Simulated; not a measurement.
# Random alloy of the diamond Si-Ge line, x = 0.25 (64 atoms): support functions against a reference, part 3 of 3

Wanted: errors and times of a linear-scaling basis for random alloy of the diamond Si-Ge line, x = 0.25 (64 atoms). A setting counts as converged where the r.m.s. difference of forces stays under 1 % of the r.m.s. force.

Kohn-Sham DFT, PBE, PAW (set soft_2), plane waves.

The cell: 48 Si and 16 Ge. The host structure and its lattice constant were typed by rule, without a check against the phase diagram. Only the Γ point is sampled, in a cell whose shortest periodic width is 11 Å.

So far. Step 12 (Support functions medium, radius 6.21 Å): Forces differ from the reference by 0.039 meV/Å r.m.s., 0.011 % of their size, well within a tolerance of 1 %; the energy by -0.061 meV/atom. It took 17 times the reference's time (shared host, so rough). The two runs also began from different starting densities, which bears on cycles and time. Step 13 (Another try, on a changed input): The fault in the input: an unknown accuracy word (basis.ecutwfc removed and support_functions.accuracy = "fast").

## Step 14: Changed: basis.ecutrho_ratio = 8

Changed here: basis.ecutrho_ratio = 8.

This step: Kohn-Sham DFT, PBE, PAW (set soft_2), plane waves.

The input, input.yaml:

```yaml
crystal:
  lattice:
    - [11.0835, 0.0, 0.0]
    - [0.0, 11.0835, 0.0]
    - [0.0, 0.0, 11.0835]
  atoms:
    [... the 64 atom lines of step 2 ...]
kpoints:
  mp_grid: { grid: [1, 1, 1] }
hamiltonian:
  xc: pbe
scf:
  occupations: { method: fixed }
output:
  forces: true
  stress: true
  populations: intrinsic
  dos:
    method: { smearing: { sigma: 0.15 } }
    de: 0.1
    projected: { site_lists: { Ge: [Ge], Si: [Si] } }
  eigenvalues: true
basis:
  ecutrho_ratio: 8
```

Command:

```sh
$ dft run input.yaml --threads 4 --pin off --max-ram 8192MiB --backend cpu --events-out ev --progress --plain --runs-dir out
```

Numbers of over 12 decimals in the logs are rounded to 6 here.

Output:

```text
[...]
Crystal: 64 atoms, lattice volume = 1361.541 Å³
Basis set: ecut = 420 eV, 26745 PW (Γ), exchange–correlation on 216×216×216 points (8 copies of the dense FFT grid, shifted against one another)
Bands: 272, of which v1, the nominal top of the filled ones, is band 208 counted from 1 (207 counted from 0)
Symmetry: 1 space group operations
[...]
k-points: 1
[...]
SCF iter   1: F=—  HF=-99229.942795 eV  |F-HF|=—  |Δ(HF+E_count)|=         —  Δρ=1.88e-3  dr2=9.41e-2  ethr=1.77e-3  ⟨swp⟩=5.0  Hψ=921  notcnv=0  defer=58
[...]
SCF iter   7: F=—  HF=-99229.918584 eV  |F-HF|=—  |Δ(HF+E_count)|=   2.58e-6  Δρ=2.78e-6  dr2=1.00e-7  ethr=2.40e-11  ⟨swp⟩=21.0  Hψ=2035  notcnv=0
SCF iter   8: F=-99229.918584 eV  HF=-99229.918584 eV  |F-HF|=4.54e-9  |Δ(HF+E_count)|=   6.77e-8  Δρ=1.06e-6  dr2=1.33e-8  ethr=2.40e-11  ⟨swp⟩=4.0  Hψ=885  notcnv=0
SCF 1 converged in 8 iterations: F = -99229.918584 eV  dr2 = 1.33e-8
[...]
SCF converged after 8 iterations
Free energy (F): -99229.918584 eV
[...]
Internal energy: -99229.918584 eV  (E = F + TS)
E sigma→0 (E₀):  -99229.918584 eV
Fermi energy:    6.640237 eV
[...]
Σ components = -99229.918584   (vs F -99229.918584, Δ=0.00e0)
--- Forces (eV/Å), atoms counted from 1 ---
  atom   1  Si     0.27824767    -0.64283082     0.73062706
  atom   2  Ge    -0.03711562    -0.15986511    -0.28215806
  atom   3  Ge    -0.37467279     0.62168181     0.27645378
  atom   4  Si    -0.26202149     0.07704040    -0.56067191
[...]
atom  64  Si     0.05546406    -0.66438035    -0.38178680
  max |Σ_I F_I| component: 6.23e-6 eV/Å
--- Stress (GPa, compression-positive) ---
        0.311710      -0.166214       0.054398
       -0.166214       0.315591       0.007744
        0.054398       0.007744       0.318154
  P = ⅓ Tr σ = 0.3152 GPa (3.152 kbar)
--- Band table (eV) ---
[...]
--- intrinsic populations: 64 sites ---
  site symbol       q [e]
     0     Si      3.9488
     1     Ge     14.0586
     2     Ge     14.0633
[...]
63     Si      3.9821
  spilling = 0.000000 (of n_electrons = 416.000000)
```

Run time: 19 s. Hardware: 4 threads of Arm Neoverse V1, shared host; peak memory 2 GiB.

Forces differ from the reference by 0.003 meV/Å r.m.s., 8.0e-4 % of their size.

## Step 15: The ladder side by side

Each row is set against the plane-wave reference (Kohn-Sham DFT, PBE, PAW (set soft_2), plane waves; r.m.s. force component 0.364 eV/Å). Energies are set beside the reference only for runs with its functional, potentials and electron count. Times are for 4 threads of Arm Neoverse V1, shared host. The reference's time includes the DOS, the stress and grids, which some other runs skip.

```tsv
run	Δ force, r.m.s. (meV/Å)	share of r.m.s. force (%)	Δ energy (meV/atom)	Δ pressure (GPa)	Δ gap (eV)	cycles	time	host memory (GiB)
reference	-	-	-	-	-	8	16 s	1.4
plane waves at 750 eV (750 eV)	0.054	0.0148	-0.465	-	0	8	24 s	2.8
basis.ecutrho_ratio = 8	0.003	8.0e-4	0.0028	0	0	8	19 s	2.0
```

## Step 16: Cost against change

Each row is set against the run with plane waves at 750 eV (Kohn-Sham DFT, PBE, PAW (set soft_2), plane waves; r.m.s. force component 0.364 eV/Å). Energies are set beside the reference only for runs with its functional, potentials and electron count. Times are for 4 threads of Arm Neoverse V1, shared host.

```tsv
run	Δ force, r.m.s. (meV/Å)	share of r.m.s. force (%)	Δ energy (meV/atom)	Δ gap (eV)	cycles	time	host memory (GiB)
reference	-	-	-	-	8	24 s	2.8
support functions medium	0.096	0.0265	-0.0614	0	13	100 s	2.9
support functions low	0.117	0.0321	-0.0613	0	10	79 s	2.9
support functions high	0.016	0.0045	-0.0645	0	15	3.5 min	4.6
support functions medium, radius 4.02 Å	0.125	0.0344	-0.0614	-1.0e-4	13	91 s	2.7
support functions medium, radius 4.35 Å	0.067	0.0184	-0.0615	0	13	1.8 min	3.1
support functions medium, radius 4.64 Å	0.046	0.0126	-0.0615	0	13	2.3 min	3.5
support functions medium, radius 4.97 Å	0.039	0.0107	-0.0615	0	13	2.8 min	4.0
support functions medium, radius 5.59 Å	0.038	0.0105	-0.0615	0	13	4.7 min	5.1
support functions medium, radius 6.21 Å	0.039	0.0108	-0.0615	0	12	6.7 min	6.3
```

## Step 17: The first run in detail

The first run, on the default basis, asked for the full analyses, so its electronic structure is set out here.

Length of the force by element:

```tsv
element	coordination	atoms	mean length of the force (eV/Å)	spread	least	most
Ge	all	16	0.612	0.246	0.236	1.02
Si	all	48	0.584	0.208	0.215	1.08
```

Löwdin charges by element (they lack the spilled electrons, 0.032 e an atom on average):

```tsv
element	coordination	atoms	mean charge (e)	spread	least	most
Ge	all	16	-0.0258	0.0183	-0.0518	0.0115
Si	all	48	0.051	0.0194	0.0243	0.0906
```

Charge against the make-up of the first shell:

```tsv
Si neighbours of Ge	atoms	mean charge (e)
1	1	0.011
2	4	-0.005
3	7	-0.031
4	4	-0.048
```

Density of states as counts of states in windows of 1 eV (from the Fermi level), total and the larger projections:

```tsv
from (eV)	to (eV)	total	Si p	Si s	Ge p	Ge s
-10	-9	16.9	3.3	10.9	1.1	1.4
-9	-8	13.8	3.7	5.0	1.4	3.7
-8	-7	26.1	8.4	13.1	2.7	1.9
-7	-6	4.9	2.4	1.2	0.8	0.4
-6	-5	23.2	9.2	8.6	3.0	2.1
-5	-4	2.7	1.4	0.5	0.5	0.3
-4	-3	58.8	39.0	5.3	12.7	1.3
-3	-2	16.3	12.3	0.0	3.8	0.0
-2	-1	58.0	42.9	0.0	14.4	0.0
-1	0	3.7	2.6	0.0	1.0	0.0
0	1	20.0	9.2	4.1	2.5	1.9
1	2	15.6	6.3	4.9	2.0	1.4
2	3	35.7	17.5	6.3	4.9	1.9
3	4	23.4	11.5	1.7	3.4	0.3
```

With fixed occupations the program's Fermi level is the highest filled level.

Between -25 and -10 eV lie 189 more states.

The levels nearest the highest filled one (over half full), pooled over k-points and spins:

```tsv
level less the highest filled one (eV)	occupation
-1.22	2
-1.20	2
-1.18	2
-0.0612	2
-0.0276	2
0	2
0.616	0
0.674	0
0.683	0
0.709	0
0.715	0
0.753	0
```

Electrostatic potential energy in the ac plane at fractional y = 0.001, with atoms of Si and Ge within 0.2 Å of it. With pseudopotentials it is smooth inside the atoms' cores, unlike the true potential.

Ten even steps from '_' (-47 eV) to '@' (10 eV), each cell a mean:
```
__..**@@@@@@@@@@@@@@@@@@@@**==::--==##@@@@@@@@@@@@@@@@@@%%==__
++**%%@@@@@@@@@@@@@@@@@@@@%%##****##@@@@@@@@@@@@@@@@@@@@@@##++
@@@@@@@@@@@@@@@@@@@@@@@@@@@@@@@@@@@@@@@@@@@@@@@@@@@@@@@@@@@@@@
@@@@@@@@@@@@%%%%%%%%@@@@@@@@@@@@@@@@@@@@@@@@%%%%%%@@@@@@@@@@@@
@@@@@@@@@@%%++----++%%@@@@@@@@@@@@@@@@@@@@##======##@@@@@@@@@@
@@@@@@@@@@##::____..##@@@@@@@@@@@@@@@@@@%%==::..::++%%@@@@@@@@
@@@@@@@@@@##--____::##@@@@@@@@@@@@@@@@@@%%++--::--++%%@@@@@@@@
@@@@@@@@@@%%##++++##%%@@@@@@@@@@@@@@@@@@@@%%**++**%%@@@@@@@@@@
@@@@@@@@@@@@@@@@@@@@@@@@@@@@@@@@@@@@@@@@@@@@@@@@@@@@@@@@@@@@@@
%%%%@@@@@@@@@@@@@@@@@@@@@@@@%%%%%%@@@@@@@@@@@@@@@@@@@@@@@@@@%%
::++##@@@@@@@@@@@@@@@@@@@@##++====**%%@@@@@@@@@@@@@@@@@@%%**--
__..**%%@@@@@@@@@@@@@@@@%%++--..::==##@@@@@@@@@@@@@@@@@@%%--__
__::**@@@@@@@@@@@@@@@@@@%%**--::::++%%@@@@@@@@@@@@@@@@@@%%==__
++##%%@@@@@@@@@@@@@@@@@@@@%%**++**##@@@@@@@@@@@@@@@@@@@@@@##**
@@@@@@@@@@@@@@@@@@@@@@@@@@@@@@@@@@@@@@@@@@@@@@@@@@@@@@@@@@@@@@
@@@@@@@@@@@@%%%%%%%%@@@@@@@@@@@@@@@@@@@@@@@@%%%%%%@@@@@@@@@@@@
@@@@@@@@@@%%++--::++%%@@@@@@@@@@@@@@@@@@@@##==::==##@@@@@@@@@@
@@@@@@@@@@##::____..##@@@@@@@@@@@@@@@@@@%%==______==%%@@@@@@@@
@@@@@@@@@@##--____--##@@@@@@@@@@@@@@@@@@%%++..__..++%%@@@@@@@@
@@@@@@@@@@%%##**++##%%@@@@@@@@@@@@@@@@@@@@%%**++**%%@@@@@@@@@@
@@@@@@@@@@@@@@@@@@@@@@@@@@@@@@@@@@@@@@@@@@@@@@@@@@@@@@@@@@@@@@
%%%%@@@@@@@@@@@@@@@@@@@@@@@@%%##%%%%@@@@@@@@@@@@@@@@@@@@@@@@%%
--++%%@@@@@@@@@@@@@@@@@@@@##++--==**%%@@@@@@@@@@@@@@@@@@%%##==
__..**%%@@@@@@@@@@@@@@@@%%**--..::==##@@@@@@@@@@@@@@@@@@%%--__
```
Columns run along a (11.1 Å; values clipped at the 3rd and 97th percentile), rows up along c (11.1 Å). Atoms in or near the plane, at fractional coordinates: Si at (0.00, 0.00), Si at (0.25, 0.25), Si at (0.00, 0.50), Si at (0.25, 0.75), Ge at (0.50, 0.00), Si at (0.75, 0.25), Ge at (0.50, 0.50), Ge at (0.75, 0.75).

Valence density in the ac plane at fractional y = 0.001, with atoms of Si and Ge within 0.2 Å of it. It is the smooth field of the valence electrons, not physical close to the nuclei.

Values in e/Å³, 13 rows by 16 columns, each cell a mean:
```
 0  0  0  0  0  0  0  3  6  0  0  0  0  0  0  0
 0  0  0  0  0  0  0  0  0  0  0  0  0  0  0  0
 0  0  0  0  0  0  0  0  0  0  0  3  6  0  0  0
 0  0  0  0  0  0  0  0  0  0  0  7 13  1  0  0
 0  0  0  0  0  0  0  0  0  0  0  0  0  0  0  0
 0  0  0  0  0  0  0  1  2  0  0  0  0  0  0  0
 0  0  0  0  0  0  0  9 16  1  0  0  0  0  0  0
 0  0  0  0  0  0  0  1  1  0  0  0  0  0  0  0
 0  0  0  0  0  0  0  0  0  0  0  0  0  0  0  0
 0  0  0  0  0  0  0  0  0  0  0  0  0  0  0  0
 0  0  0  0  0  0  0  0  0  0  0  0  0  0  0  0
 0  0  0  0  0  0  0  0  0  0  0  0  0  0  0  0
 0  0  0  0  0  0  0  6 14  1  0  0  0  0  0  0
```
Columns run along a (11.1 Å), rows up along c (11.1 Å). Atoms in or near the plane, at fractional coordinates: Si at (0.00, 0.00), Si at (0.25, 0.25), Si at (0.00, 0.50), Si at (0.25, 0.75), Ge at (0.50, 0.00), Si at (0.75, 0.25), Ge at (0.50, 0.50), Ge at (0.75, 0.75).

Mean Löwdin charges: Ge -0.03, Si +0.05 e (they miss 0.49 % of the electrons, so they add up to more than the cell's charge). Charges this small depend on the projection, at times even in sign. The charge on Ge changes by -0.021 e for each Si neighbour that takes the place of another kind, on average. The largest share in the top eV of filled states is Si p (72 % of the projected weight), and in the lowest eV of empty states Si p (46 % of the projected weight).

## Step 18: Distances and neighbours

Bonds and neighbours are counted at the geometry of the runs.

Density 3.06 g/cm³, 21.27 Å³ an atom.

g(r), total and by pair (bins of 0.2 Å):

```tsv
r (Å)	total	Si-Si	Si-Ge	Ge-Ge
2.30	2.88	3.10	2.64	2.25
2.50	3.00	2.88	2.98	4.32
2.70	0.00	0.00	0.00	0.00
2.90	0.00	0.00	0.00	0.00
3.10	0.00	0.00	0.00	0.00
3.30	0.00	0.00	0.00	0.00
3.50	0.00	0.00	0.00	0.00
3.70	0.00	0.00	0.00	0.00
3.90	6.58	6.64	6.44	6.83
4.10	0.03	0.00	0.09	0.00
4.30	0.00	0.00	0.00	0.00
4.50	2.79	2.73	2.84	3.04
4.70	2.02	2.17	1.71	2.57
4.90	0.00	0.00	0.00	0.00
5.10	0.00	0.00	0.00	0.00
5.30	0.00	0.00	0.00	0.00
5.50	1.59	1.54	1.77	1.10
5.70	0.06	0.06	0.07	0.00
5.90	0.24	0.25	0.22	0.24
6.10	2.55	2.49	2.73	2.08
6.30	0.00	0.00	0.00	0.00
6.50	0.00	0.00	0.00	0.00
6.70	2.95	2.89	3.11	2.58
6.90	1.46	1.46	1.49	1.27
7.10	1.37	1.42	1.22	1.81
7.30	1.24	1.22	1.34	0.97
7.50	0.00	0.00	0.00	0.00
7.70	0.14	0.16	0.13	0.07
```

Bonds by pair of elements; cutoffs follow the first minimum of g(r), held within bounds set by covalent radii, and pairs that aren't listed don't count as bonded:

```tsv
pair A-B	cutoff (Å)	bonds	mean length (Å)	spread (Å)	shortest (Å)	B about A	A about B
Si-Si	2.83	73	2.40	0.028	2.32	3.04	3.04
Si-Ge	2.83	46	2.40	0.029	2.33	0.958	2.88
Ge-Ge	2.83	9	2.41	0.024	2.37	1.12	1.12
```

How many atoms have how many bonded neighbours:

```tsv
element	mean	4
Ge	4	16
Si	4	48
```

Rings of the network by King's shortest-path rule, up to 12 atoms, one path for each pair of neighbours; H, halogens, alkali and alkaline-earth atoms are left out, and the last column divides by all other atoms, bonded or not:

```tsv
ring size (atoms)	rings	per network atom
6	128	2
```

By these cutoffs all Ge atoms have 4 and all Si atoms have 4 bonded neighbours. All rings counted have 6 atoms.

The surroundings of Si40, which bears the longest force, nearest first, numbered as they follow in the input and with coordinates relative to it.

```tsv
atom	x	y	z	distance (Å)	bonds	Löwdin charge (e)	Fx	Fy	Fz (eV/Å)
Si40	0.00	0.00	0.00	0.00	4	0.07	-0.48	-0.85	0.46
Ge17	1.39	1.34	-1.34	2.34	4	-0.05	0.22	0.24	-0.30
Si53	-1.34	1.33	1.45	2.38	4	0.06	0.16	0.60	-0.83
Si39	-1.37	-1.45	-1.37	2.42	4	0.04	-0.36	0.42	0.35
Ge3	1.41	-1.46	1.39	2.47	4	-0.03	-0.37	0.62	0.28
Si62	0.03	2.74	-2.73	3.86	4	0.06	-0.31	-0.02	-0.40
Si18	2.78	2.71	0.03	3.89	4	0.08	-0.03	0.56	0.17
Si50	-2.76	2.73	0.04	3.89	4	0.03	0.55	-0.12	0.31
Si12	2.79	-0.04	-2.71	3.89	4	0.05	-0.12	-0.33	-0.55
Ge36	-2.70	-0.01	2.81	3.90	4	-0.05	-0.56	-0.55	-0.14
```

The column of bonds counts only the pairs Si-Si within 2.83 Å, Si-Ge within 2.83 Å, Ge-Ge within 2.83 Å; other neighbours, such as metal atoms beside each other in a compound, aren't counted, and periodic images can show an atom twice.

## Step 19: What came out

```json
{"free energy per atom": "-1550.4675 eV/atom", "density": "3.061 g/cm³", "pressure": "0.3152 GPa", "r.m.s. force component": "0.3637 eV/Å", "gap (highest filled to lowest empty level)": "0.6161 eV", "wall time of the 12 DFT runs": "27 min"}
```

What this shows: Against plane waves at 750 eV, the forces differ by 0.096 meV/Å (0.026 %) with support functions medium, and by 0.016 meV/Å in the closest run (support functions high). At 64 atoms the fastest of the runs at a preset level, support functions low, takes 3.2 times the time of plane waves, in 10 SCF cycles against 8. Differences between support functions and plane waves include what basis error the plane-wave run still has. As the radius goes from 4.02 to 6.21 Å, the force difference goes from 0.12 to 0.039 meV/Å (not steadily; the least is 0.038 at 5.59 Å), and the time from 91 s to 6.7 min.

The highest filled and lowest empty levels differ by 0.616 eV at Γ alone; the mesh holds the band edges only if they fold onto it, so the gap at this level can be narrower or closed, while semilocal functionals tend to narrow gaps against experiment. With the cutoffs above, all Ge atoms have 4 and all Si atoms have 4 bonded neighbours.

What to keep in mind: The geometry was built by rule, was displaced at random and isn't relaxed at this level: its force components are 0.36 eV/Å r.m.s.

[Logs are printed without paths, hosts, clocks, repeated set-up lines and the standing remarks that a program may print on its own settings, such as how far it seeks lower states.]

[Hosts, paths, dates, database ids (printed as entryN), source tags and the programs' standing remarks are cut or masked in the printed files.]
